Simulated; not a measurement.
# Calculated records

A hypothetical structure for KZn6Ge. The structure is cubic, space group Fm-3m (No. 225). Conventional cell: a = 8.399 Å, b = 8.399 Å, c = 8.399 Å, α = 90.00°, β = 90.00°, γ = 90.00°. Nearest to Ge lie 12 Zn at 2.97 Å. Nearest to Zn lie 8 Zn at 2.97 Å and 2 K at 2.97 Å and 2 Ge at 2.97 Å. Nearest to K lie 12 Zn at 2.97 Å. Farther neighbours are not listed. The calculation used DFT, PBEsol, plane-wave PAW, files of the set soft_1, scalar-relativistic, no spin, cell and ions relaxed at zero pressure; PAW set soft_1, with cutoff 420 eV, 5×5×5 k-mesh, Fermi-Dirac occupations, smearing width 0.05 eV, PAW set soft 1. The space group, relaxed is Fm-3m, the conventional cell is a = 8.399, b = 8.399, c = 8.399 Å; α = 90.0°, β = 90.0°, γ = 90.0° and the volume per atom is 18.52 Å³ (guess 21.85). It took 1 run, 16 s in all on 4 threads of Arm Neoverse V1, shared host (the runs of this entry). KZn6Ge relaxes to Fm-3m with a = 8.399, b = 8.399 and c = 8.399 Å. The guessed volume was 18 % too large.

[Hosts, paths, dates, database ids (printed as entryN), source tags and the programs' standing remarks are cut or masked in the printed files.]
